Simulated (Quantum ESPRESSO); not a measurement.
# Al(111): a series in the number of layers, part 2 of 7

What law, if any, do the results for Al(111) follow against the number of layers?

Quantum ESPRESSO 7.5; plane-wave DFT, PBE, GBRV ultrasoft pseudopotentials.

So far. Step 2 (Variable-cell relaxation of the reference):  The last row is no step: it is a fresh SCF in the final cell with a new plane-wave basis, +0 meV from the row before. The relaxed cell has a = 4.040 Å (conventional setting).

## Step 3: Ground state of the reference

A bulk run at that cell gives the reference energy and levels.

ref.bulk.in

```
&control
  prefix = 'ref.bulk'
  outdir = './out'
  pseudo_dir = './pseudo'
  calculation = 'scf'
  tprnfor = .true.
/
&system
  ibrav = 0
  nat = 1
  ntyp = 1
  ecutwfc = 40
  ecutrho = 200
  occupations = 'smearing'
  smearing = 'mv'
  degauss = 0.02
/
&electrons
  conv_thr = 1e-09
  mixing_beta = 0.4
  electron_maxstep = 120
/
ATOMIC_SPECIES
  Al  26.9815  al_pbe_v1.uspp.F.UPF
CELL_PARAMETERS angstrom
  0.00000000000000 2.01977479900000 2.01977479900000
  2.01977479900000 0.00000000000000 2.01977479900000
  2.01977479900000 2.01977479900000 0.00000000000000
ATOMIC_POSITIONS crystal
  Al  0.000000000000 0.000000000000 0.000000000000
K_POINTS automatic
  17 17 17 0 0 0
```

Started as:

```bash
$ OMP_NUM_THREADS=1 mpirun -n 4 pw.x -nk 4 -in ref.bulk.in > ref.bulk.out
```

Output:

```text
[banner, memory and clock lines left out]
Program PWSCF v.7.5 starts
[citation notice left out]

[...]
Message from routine setup:
[...]
bravais-lattice index     =            0
     lattice parameter (alat)  =       5.3978  a.u.
     unit-cell volume          =     111.2078 (a.u.)^3
     number of atoms/cell      =            1
     number of atomic types    =            1
     number of electrons       =         3.00
     number of Kohn-Sham states=            6
     kinetic-energy cutoff     =      40.0000  Ry
     charge density cutoff     =     200.0000  Ry
     scf convergence threshold =      1.0E-09
     mixing beta               =       0.4000
     number of iterations used =            8  plain     mixing
     Exchange-correlation= SLA  PW   PBE  PBE
                           (   1   4   3   4   0   0   0)

[...]
PseudoPot. # 1 for Al read from file:
     ./pseudo/al_pbe_v1.uspp.F.UPF
     Pseudo is Ultrasoft + core correction, Zval =  3.0
     Generated by new atomic code, or converted to UPF format
     Using radial grid of  893 points,  3 beta functions with:
                l(1) =   0
                l(2) =   1
                l(3) =   2
     Q(r) pseudized with  8 coefficients,  rinner =    0.900   0.900   0.900
                                                       0.900   0.900

     atomic species   valence    mass     pseudopotential
     Al                3.00    26.98150     Al( 1.00)

     48 Sym. Ops., with inversion, found

[...]
number of k points=   165  Marzari-Vanderbilt smearing, width (Ry)=  0.0200

     Number of k-points >= 100: set verbosity='high' to print them.

     Dense  grid:     5209 G-vectors     FFT dimensions: (  25,  25,  25)

     Smooth grid:     3839 G-vectors     FFT dimensions: (  24,  24,  24)

     Initial potential from superposition of free atoms

     starting charge       2.9975, renormalised to       3.0000
     Starting wfcs are    4 randomized atomic wfcs +    2 random wfcs

     per-process dynamical memory:     9.1 Mb

     Self-consistent Calculation

     iteration #  1     ecut=    40.00 Ry     beta= 0.40
     Davidson diagonalization with overlap
     ethr =  1.00E-02,  avg # of iterations =  5.6

     Threshold (ethr) on eigenvalues was too large:
     Diagonalizing with lowered threshold

     Davidson diagonalization with overlap
     ethr =  2.07E-04,  avg # of iterations =  2.0

     total energy              =      -6.70847423 Ry
     estimated scf accuracy    <       0.00619482 Ry

     iteration #  2     ecut=    40.00 Ry     beta= 0.40
[...]
total energy              =      -6.70783293 Ry
     estimated scf accuracy    <       0.00200291 Ry

     iteration #  3     ecut=    40.00 Ry     beta= 0.40
[...]
total energy              =      -6.70790517 Ry
     estimated scf accuracy    <       0.00000515 Ry

     iteration #  4     ecut=    40.00 Ry     beta= 0.40
[...]
c_bands:  1 eigenvalues not converged
     c_bands:  1 eigenvalues not converged
[...]
total energy              =      -6.70790602 Ry
     estimated scf accuracy    <       0.00000007 Ry

     iteration #  5     ecut=    40.00 Ry     beta= 0.40
[...]
total energy              =      -6.70790603 Ry
     estimated scf accuracy    <          2.8E-09 Ry

     iteration #  6     ecut=    40.00 Ry     beta= 0.40
[...]
End of self-consistent calculation

     Number of k-points >= 100: set verbosity='high' to print the bands.

     the Fermi energy is     7.9082 ev

!    total energy              =      -6.70790603 Ry
     estimated scf accuracy    <          5.8E-11 Ry
     smearing contrib. (-TS)   =       0.00011863 Ry
     internal energy E=F+TS    =      -6.70802466 Ry

     The total energy is F=E-TS. E is the sum of the following terms:
     one-electron contribution =       2.98313788 Ry
     hartree contribution      =       0.00840648 Ry
     xc contribution           =      -4.29405526 Ry
     ewald contribution        =      -5.40551376 Ry

     convergence has been achieved in   6 iterations

     Forces acting on atoms (cartesian axes, Ry/au):

     atom    1 type  1   force =     0.00000000    0.00000000    0.00000000

     Total force =     0.000000     Total SCF correction =     0.000000

[...]
```

Elapsed: 2.4 s, on 4 MPI ranks of Arm Neoverse V1, shared host; peak memory 0.18 GiB.

This step gave:

* free energy: -91.2657 eV

## Step 4: Relaxing the ions, 4 layers

What the set-up leaves free in this member is relaxed.

System of this step: Al(111), 4 layers. The cell holds 4 atoms: 4 Al. Cell: a = 2.856 Å, b = 2.856 Å, c = 22.955 Å, α = 90.0°, β = 90.0°, γ = 60.0°. It derives from Al. Vacuum lies along c.

m0.relax.in

```
&control
  prefix = 'm0.relax'
  outdir = './out'
  pseudo_dir = './pseudo'
  nstep = 40
  forc_conv_thr = 0.001
  calculation = 'relax'
/
&system
  ibrav = 0
  nat = 4
  ntyp = 1
  ecutwfc = 40
  ecutrho = 200
  occupations = 'smearing'
  smearing = 'mv'
  degauss = 0.02
/
&electrons
  conv_thr = 1e-08
  mixing_beta = 0.4
  electron_maxstep = 120
  mixing_mode = 'local-TF'
/
&ions
/
ATOMIC_SPECIES
  Al  26.9815  al_pbe_v1.uspp.F.UPF
CELL_PARAMETERS angstrom
  2.85639291368519 0.00000000000000 0.00000000000000
  1.42819645684260 2.47370882644123 0.00000000000000
  0.00000000000000 0.00000000000000 22.95541960466500
ATOMIC_POSITIONS crystal
  Al  0.000000000000 0.000000000000 0.347602325204
  Al  0.333333333300 0.333333333300 0.449200775068
  Al  0.666666666700 0.666666666700 0.550799224932
  Al  0.000000000000 0.000000000000 0.652397674796
K_POINTS automatic
  12 12 1 0 0 0
```

Started as:

```bash
$ OMP_NUM_THREADS=1 mpirun -n 4 pw.x -nk 4 -in m0.relax.in > m0.relax.out
```

Output:

```text
[banner, memory and clock lines left out]
Program PWSCF v.7.5 starts

          URL

     Message from routine setup:
     using ibrav=0 with symmetry is DISCOURAGED, use correct ibrav instead

     G-vector sticks info

     bravais-lattice index     =            0
     lattice parameter (alat)  =       5.3978  a.u.
     unit-cell volume          =    1094.5822 (a.u.)^3
     number of atoms/cell      =            4
     number of atomic types    =            1
     number of electrons       =        12.00
     number of Kohn-Sham states=           10
     kinetic-energy cutoff     =      40.0000  Ry
     charge density cutoff     =     200.0000  Ry
     scf convergence threshold =      1.0E-08
     mixing beta               =       0.4000
     number of iterations used =            8  local-TF  mixing
     energy convergence thresh.=      1.0E-04
     force convergence thresh. =      1.0E-03
     Exchange-correlation= SLA  PW   PBE  PBE
                           (   1   4   3   4   0   0   0)
     nstep                     =           40

     celldm(1)=   5.397800  celldm(2)=   0.000000  celldm(3)=   0.000000
     celldm(4)=   0.000000  celldm(5)=   0.000000  celldm(6)=   0.000000

     crystal axes: (cart. coord. in units of alat)
               a(1) = (   1.000000   0.000000   0.000000 )
               a(2) = (   0.500000   0.866025   0.000000 )
               a(3) = (   0.000000   0.000000   8.036506 )

     reciprocal axes: (cart. coord. in units 2 pi/alat)
               b(1) = (  1.000000 -0.577350  0.000000 )
               b(2) = (  0.000000  1.154701  0.000000 )
               b(3) = (  0.000000  0.000000  0.124432 )

     PseudoPot. # 1 for Al read from file:
     ./pseudo/al_pbe_v1.uspp.F.UPF
     Pseudo is Ultrasoft + core correction, Zval =  3.0
     Generated by new atomic code, or converted to UPF format
     Using radial grid of  893 points,  3 beta functions with:
                l(1) =   0
                l(2) =   1
                l(3) =   2
     Q(r) pseudized with  8 coefficients,  rinner =    0.900   0.900   0.900
                                                       0.900   0.900

     atomic species   valence    mass     pseudopotential
     Al                3.00    26.98150     Al( 1.00)

     12 Sym. Ops., with inversion, found

   Cartesian axes

     site n.     atom                  positions (alat units)
         1        Al     tau(   1) = (   0.0000000   0.0000000   2.7935083  )
         2        Al     tau(   2) = (   0.5000000   0.2886751   3.6100049  )
         3        Al     tau(   3) = (   1.0000000   0.5773503   4.4265014  )
         4        Al     tau(   4) = (   0.0000000   0.0000000   5.2429980  )

     number of k points=    19  Marzari-Vanderbilt smearing, width (Ry)=  0.0200
                       cart. coord. in units 2pi/alat
        k(    1) = (   0.0000000   0.0000000   0.0000000), wk =   0.0138889
        k(    2) = (   0.0000000   0.0962250   0.0000000), wk =   0.0833333
        k(    3) = (   0.0000000   0.1924501   0.0000000), wk =   0.0833333
        k(    4) = (   0.0000000   0.2886751   0.0000000), wk =   0.0833333
        k(    5) = (   0.0000000   0.3849002   0.0000000), wk =   0.0833333
        k(    6) = (   0.0000000   0.4811252   0.0000000), wk =   0.0833333
        k(    7) = (   0.0000000  -0.5773503   0.0000000), wk =   0.0416667
        k(    8) = (   0.0833333   0.1443376   0.0000000), wk =   0.0833333
        k(    9) = (   0.0833333   0.2405626   0.0000000), wk =   0.1666667
        k(   10) = (   0.0833333   0.3367877   0.0000000), wk =   0.1666667
        k(   11) = (   0.0833333   0.4330127   0.0000000), wk =   0.1666667
        k(   12) = (   0.0833333  -0.6254628   0.0000000), wk =   0.1666667
        k(   13) = (   0.1666667   0.2886751   0.0000000), wk =   0.0833333
        k(   14) = (   0.1666667   0.3849002   0.0000000), wk =   0.1666667
        k(   15) = (   0.1666667  -0.6735753   0.0000000), wk =   0.1666667
        k(   16) = (   0.1666667  -0.5773503   0.0000000), wk =   0.0833333
        k(   17) = (   0.2500000  -0.7216878   0.0000000), wk =   0.0833333
        k(   18) = (   0.2500000  -0.6254628   0.0000000), wk =   0.1666667
        k(   19) = (   0.3333333  -0.5773503   0.0000000), wk =   0.0277778

     Dense  grid:    52095 G-vectors     FFT dimensions: (  25,  25, 200)

     Smooth grid:    37315 G-vectors     FFT dimensions: (  24,  24, 180)

     Initial potential from superposition of free atoms

     starting charge      11.9901, renormalised to      12.0000

     negative rho (up, down):  1.412E-04 0.000E+00
     Starting wfcs are   16 randomized atomic wfcs

     per-process dynamical memory:    34.5 Mb

     Self-consistent Calculation

     iteration #  1     ecut=    40.00 Ry     beta= 0.40
     Davidson diagonalization with overlap
     ethr =  1.00E-02,  avg # of iterations =  4.0

     negative rho (up, down):  2.719E-06 0.000E+00

     total energy              =     -26.79662760 Ry
     estimated scf accuracy    <       0.26916403 Ry

     iteration #  2     ecut=    40.00 Ry     beta= 0.40
     Davidson diagonalization with overlap
     ethr =  2.24E-03,  avg # of iterations =  1.0

     negative rho (up, down):  1.619E-03 0.000E+00

     total energy              =     -26.75525368 Ry
     estimated scf accuracy    <       0.17730913 Ry

     iteration #  3     ecut=    40.00 Ry     beta= 0.40
     Davidson diagonalization with overlap
     ethr =  1.48E-03,  avg # of iterations =  2.4

     total energy              =     -26.77451483 Ry
     estimated scf accuracy    <       0.02261588 Ry

     iteration #  4     ecut=    40.00 Ry     beta= 0.40
     Davidson diagonalization with overlap
     ethr =  1.88E-04,  avg # of iterations =  3.4

     negative rho (up, down):  3.278E-04 0.000E+00

     total energy              =     -26.77546089 Ry
     estimated scf accuracy    <       0.02387039 Ry

     iteration #  5     ecut=    40.00 Ry     beta= 0.40
     Davidson diagonalization with overlap
     ethr =  1.88E-04,  avg # of iterations =  1.9

     negative rho (up, down):  8.147E-06 0.000E+00

     total energy              =     -26.77655231 Ry
     estimated scf accuracy    <       0.00826277 Ry

     iteration #  6     ecut=    40.00 Ry     beta= 0.40
     Davidson diagonalization with overlap
     ethr =  6.89E-05,  avg # of iterations =  1.5

     negative rho (up, down):  1.572E-03 0.000E+00

     total energy              =     -26.77451607 Ry
     estimated scf accuracy    <       0.00732186 Ry

     iteration #  7     ecut=    40.00 Ry     beta= 0.40
[...]
Al              -0.0000000000        0.0000000000        0.3480292744
Al               0.3333333333        0.3333333333        0.4500731050
Al               0.6666666667        0.6666666667        0.5499268950
Al               0.0000000000       -0.0000000000        0.6519707256

     XML data file
     NEW-OLD atomic charge density approx. for the potential

     negative rho (up, down):  1.557E-04 0.000E+00

     per-process dynamical memory:    48.8 Mb

     Self-consistent Calculation

     iteration #  1     ecut=    40.00 Ry     beta= 0.40
     Davidson diagonalization with overlap
     ethr =  1.00E-06,  avg # of iterations =  2.0

     Threshold (ethr) on eigenvalues was too large:
     Diagonalizing with lowered threshold

     Davidson diagonalization with overlap
     ethr =  2.08E-08,  avg # of iterations =  3.4

     negative rho (up, down):  1.546E-04 0.000E+00

     total energy              =     -26.77587166 Ry
     estimated scf accuracy    <       0.00000699 Ry

     iteration #  2     ecut=    40.00 Ry     beta= 0.40
     Davidson diagonalization with overlap
     ethr =  5.82E-08,  avg # of iterations =  1.0

     negative rho (up, down):  1.518E-04 0.000E+00

     total energy              =     -26.77587121 Ry
     estimated scf accuracy    <       0.00000308 Ry

     iteration #  3     ecut=    40.00 Ry     beta= 0.40
     Davidson diagonalization with overlap
     ethr =  2.56E-08,  avg # of iterations =  1.5

     negative rho (up, down):  1.521E-04 0.000E+00

     total energy              =     -26.77587150 Ry
     estimated scf accuracy    <       0.00000005 Ry

     iteration #  4     ecut=    40.00 Ry     beta= 0.40
     Davidson diagonalization with overlap
     ethr =  4.05E-10,  avg # of iterations =  2.3

     negative rho (up, down):  1.518E-04 0.000E+00

     total energy              =     -26.77587151 Ry
     estimated scf accuracy    <       0.00000016 Ry

     iteration #  5     ecut=    40.00 Ry     beta= 0.40
     Davidson diagonalization with overlap
     ethr =  4.05E-10,  avg # of iterations =  1.5

     negative rho (up, down):  1.529E-04 0.000E+00

     total energy              =     -26.77587151 Ry
     estimated scf accuracy    <          5.2E-09 Ry

     iteration #  6     ecut=    40.00 Ry     beta= 0.40
     Davidson diagonalization with overlap
     ethr =  4.35E-11,  avg # of iterations =  2.6

     negative rho (up, down):  1.543E-04 0.000E+00

     total energy              =     -26.77587151 Ry
     estimated scf accuracy    <          6.1E-09 Ry

     iteration #  7     ecut=    40.00 Ry     beta= 0.40
     Davidson diagonalization with overlap
     ethr =  4.35E-11,  avg # of iterations =  1.3

     negative rho (up, down):  1.555E-04 0.000E+00

     total energy              =     -26.77587151 Ry
     estimated scf accuracy    <          2.0E-10 Ry

     iteration #  8     ecut=    40.00 Ry     beta= 0.40
     Davidson diagonalization with overlap
     ethr =  1.68E-12,  avg # of iterations =  2.3

     negative rho (up, down):  1.559E-04 0.000E+00

     End of self-consistent calculation

          k = 0.0000 0.0000 0.0000 (  4767 PWs)   bands (ev):

    -9.9641  -8.8677  -7.2621  -4.9868  -2.5299   0.4075   2.9743   4.4497
     4.7796   6.1391

          k = 0.0000 0.0962 0.0000 (  4745 PWs)   bands (ev):

    -9.7964  -8.7007  -7.0964  -4.8220  -2.3711   0.5644   3.1305   4.6134
     4.9465   6.2993

          k = 0.0000 0.1925 0.0000 (  4723 PWs)   bands (ev):

    -9.2941  -8.2010  -6.6005  -4.3295  -1.8958   1.0287   3.5794   5.0798
     5.4317   6.1471

          k = 0.0000 0.2887 0.0000 (  4681 PWs)   bands (ev):

    -8.4605  -7.3716  -5.7784  -3.5161  -1.1089   1.7318   3.1588   4.2055
     4.4871   5.7045

          k = 0.0000 0.3849 0.0000 (  4682 PWs)   bands (ev):

    -7.3008  -6.2186  -4.6378  -2.4044  -0.1001   0.5301   1.5395   2.9612
     3.1265   5.1642

          k = 0.0000 0.4811 0.0000 (  4640 PWs)   bands (ev):

    -5.8233  -4.7521  -3.2024  -2.0106  -1.1775  -0.5266   0.7342   1.4668
     2.8946   4.3823

          k = 0.0000-0.5774 0.0000 (  4644 PWs)   bands (ev):

    -4.0691  -4.0149  -3.0264  -2.9795  -1.6675  -1.0605   0.8170   1.0010
     2.9993   3.3569

          k = 0.0833 0.1443 0.0000 (  4715 PWs)   bands (ev):

    -9.4614  -8.3674  -6.7656  -4.4933  -2.0540   0.8754   3.4361   4.9353
     5.2773   6.6016

          k = 0.0833 0.2406 0.0000 (  4701 PWs)   bands (ev):

    -8.7934  -7.7028  -6.1066  -3.8401  -1.4223   1.4784   3.9245   4.8380
     5.5539   5.7663

          k = 0.0833 0.3368 0.0000 (  4686 PWs)   bands (ev):

    -7.7967  -6.7115  -5.1248  -2.8740  -0.4897   1.7047   2.5376   3.0682
     4.3529   5.0345

          k = 0.0833 0.4330 0.0000 (  4663 PWs)   bands (ev):

    -6.4779  -5.4012  -3.8326  -1.6712  -0.6473   0.4155   0.8955   1.9627
     3.6349   4.1441

          k = 0.0833-0.6255 0.0000 (  4638 PWs)   bands (ev):

    -4.8476  -3.7883  -2.9262  -2.3366  -1.7813  -0.2825   0.2069   1.9591
     2.3830   4.2133

          k = 0.1667 0.2887 0.0000 (  4687 PWs)   bands (ev):

    -7.9624  -6.8762  -5.2877  -3.0327  -0.6400   2.1371   3.4278   3.7898
     4.5366   4.7190

          k = 0.1667 0.3849 0.0000 (  4660 PWs)   bands (ev):

    -6.8065  -5.7273  -4.1524  -1.9319   0.3533   0.9968   1.9948   2.6352
     3.3618   3.5508

          k = 0.1667-0.6736 0.0000 (  4664 PWs)   bands (ev):

    -5.3340  -4.2666  -2.7256  -1.5368  -0.7157  -0.0737   1.1642   1.8377
     2.3355   3.1572

          k = 0.1667-0.5774 0.0000 (  4650 PWs)   bands (ev):

    -3.5882  -3.5309  -2.5527  -2.4989  -1.2038  -0.5888   1.2006   1.2926
     2.3056   3.3190

          k = 0.2500-0.7217 0.0000 (  4679 PWs)   bands (ev):

    -5.4966  -4.4272  -2.8758  -0.7897   0.1582   0.3762   1.2388   1.4577
     1.9053   2.6531

          k = 0.2500-0.6255 0.0000 (  4660 PWs)   bands (ev):

    -3.8784  -2.8298  -1.9729  -1.4108  -0.8426  -0.1364   0.5939   0.7069
     1.6102   2.6580

          k = 0.3333-0.5774 0.0000 (  4656 PWs)   bands (ev):

    -2.1843  -2.0989  -2.0989  -1.1760  -1.1760  -1.0397   0.2550   0.2550
     1.2653   2.7686

     the Fermi energy is     0.8905 ev

!    total energy              =     -26.77587151 Ry
     estimated scf accuracy    <          1.5E-11 Ry
     smearing contrib. (-TS)   =       0.00014693 Ry
     internal energy E=F+TS    =     -26.77601845 Ry

     The total energy is F=E-TS. E is the sum of the following terms:
     one-electron contribution =    -173.63809499 Ry
     hartree contribution      =      89.72118474 Ry
     xc contribution           =     -17.01919688 Ry
     ewald contribution        =      74.16008869 Ry

     convergence has been achieved in   8 iterations

     negative rho (up, down):  1.559E-04 0.000E+00

     Forces acting on atoms (cartesian axes, Ry/au):

     atom    1 type  1   force =    -0.00000000   -0.00000000    0.00095925
     atom    2 type  1   force =     0.00000000    0.00000000   -0.00027151
     atom    3 type  1   force =     0.00000000    0.00000000    0.00027151
     atom    4 type  1   force =     0.00000000    0.00000000   -0.00095925

     Total force =     0.001410     Total SCF correction =     0.000002
     Energy error            =      1.2E-05 Ry
     Gradient error          =      9.6E-04 Ry/Bohr

     bfgs converged in  10 scf cycles and   9 bfgs steps
     (criteria: energy <  1.0E-04 Ry, force <  1.0E-03 Ry/Bohr)

     End of BFGS Geometry Optimization

     Final energy             =     -26.7758715139 Ry

     File ./out/m0.relax.bfgs deleted, as requested
Begin final coordinates

ATOMIC_POSITIONS (crystal)
Al              -0.0000000000        0.0000000000        0.3480292744
Al               0.3333333333        0.3333333333        0.4500731050
Al               0.6666666667        0.6666666667        0.5499268950
Al               0.0000000000       -0.0000000000        0.6519707256
End final coordinates

     XML data file, charge density, pseudopotentials, collected wavefunctions

                                        0.00s GPU  (    1347 calls)
```

Run time: 64 s. Hardware: 4 MPI ranks; peak memory 0.34 GiB; 4.3 min of CPU time.

[end of part 2 of 7]

[Logs are printed without paths, hosts, clocks, repeated set-up lines and the standing remarks that a program may print on its own settings, such as how far it seeks lower states.]

[Hosts, paths, dates, database ids (printed as entryN), source tags and the programs' standing remarks are cut or masked in the printed files.]

[Maps of the electrostatic potential energy from the unnamed code leave out the sawtooth potential of an applied field or a dipole correction, so their vacuum need not be flat; planar profiles and work functions include it.]
